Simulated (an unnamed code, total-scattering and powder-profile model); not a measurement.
**What does this PDF say?**

The sample is crystalline AlAsS4. G(r) = 4πr[ρ(r) − ρ₀] is calculated in real space: each pair gives a Gaussian of variance (Ui + Uj)(1 − δ₂/r² + Qbroad²r²) and weight bi bj/⟨b⟩², damped by exp(−(Qdamp r)²/2) and cut at Qmax. Settings: X-ray weights (bi = Z), Uiso As 0.0078, S 0.0101, Al 0.0106 Å², Qmax 25 Å⁻¹, Qdamp 0.06 Å⁻¹, Qbroad 0.017 Å⁻¹, δ₂ 2 Å², r up to 12.0 Å.

r in Å, G in Å⁻²: 1.00 -0.6, 1.20 -0.8, 1.40 -0.9, 1.60 -1.0, 1.80 -1.1, 2.00 -1.2, 2.20 0.2, 2.40 4.4, 2.60 -0.1, 2.80 -1.7, 3.00 -1.5, 3.20 -0.6, 3.40 1.9, 3.60 1.4, 3.80 -1.3, 4.00 -1.9, 4.20 -1.4, 4.40 1.3, 4.60 -0.7, 4.80 0.0, 5.00 -1.6, 5.20 -0.6, 5.40 4.5, 5.60 0.0, 5.80 0.4, 6.00 3.6, 6.20 2.2, 6.40 -2.6, 6.60 -2.9, 6.80 -1.6, 7.00 -2.1, 7.20 1.2, 7.40 0.7, 7.60 1.1, 7.80 -0.4, 8.00 0.4, 8.20 1.9, 8.40 -2.7, 8.60 -2.7, 8.80 -1.0, 9.00 1.4, 9.20 5.1, 9.40 0.0, 9.60 -3.1, 9.80 -2.0, 10.00 0.3, 10.20 1.5, 10.40 1.1, 10.60 1.3, 10.80 0.7, 11.00 -0.4, 11.20 1.2, 11.40 0.9, 11.60 -1.7, 11.80 -2.8, 12.00 -2.9

Q: Which pairs make the first peaks, at what distances and how many?

| maximum (Å) | G (Å⁻²) | heaviest pairs near it |
| --- | --- | --- |
| 2.40 | 4.4 | As–S 2.347 to 2.435 Å, 6 per As on average; S–Al 2.288 to 2.429 Å, 1.5 per S on average |
| 3.49 | 2.7 | As–Al 3.519 Å, 4 per As on average; S–S 3.448 to 3.562 Å, 8 per S on average |

Weights bi bj/⟨b⟩² an atom pair: As–As 3.24, As–S 1.57, As–Al 1.28, S–S 0.76, S–Al 0.62, Al–Al 0.50.

Further pairs under 3.3 Å, not among the heaviest above: S–S 3.192 Å, 2 per S.

Some elements scatter nearly alike (S and Al), so their split among the neighbours comes from the model, not from G(r).

Below the shortest distance G follows −4πρ₀r with ρ₀ = 0.0501 Å⁻³, a slope of -0.630 Å⁻³. The cut at Qmax adds ripples of period 2π/Qmax = 0.25 Å.

The structure:

Space group I-4m2 (no. 119), a = 4.8411 Å, c = 10.2156 Å.

| site | atom | x | y | z |
| --- | --- | --- | --- | --- |
| 2a | As | 0 | 0 | 0 |
| 4f | S | 0 | 1/2 | 0.0260 |
| 4e | S | 1/2 | 1/2 | 0.2702 |
| 2c | Al | 0 | 1/2 | 1/4 |

A made-up structure: cell and coordinates come from a PBEsol relaxation of a made-up starting structure.

Cost of the run (unnamed code, cell relaxation, PBEsol, AlAsS4, 6 atoms, k-mesh 8×8×8, cutoff 420 eV): 28 s of wall time on 4 threads of Intel Xeon Platinum 8581C at 2.10GHz (Emerald Rapids), shared host.

[A formula made up here can match a known compound.]
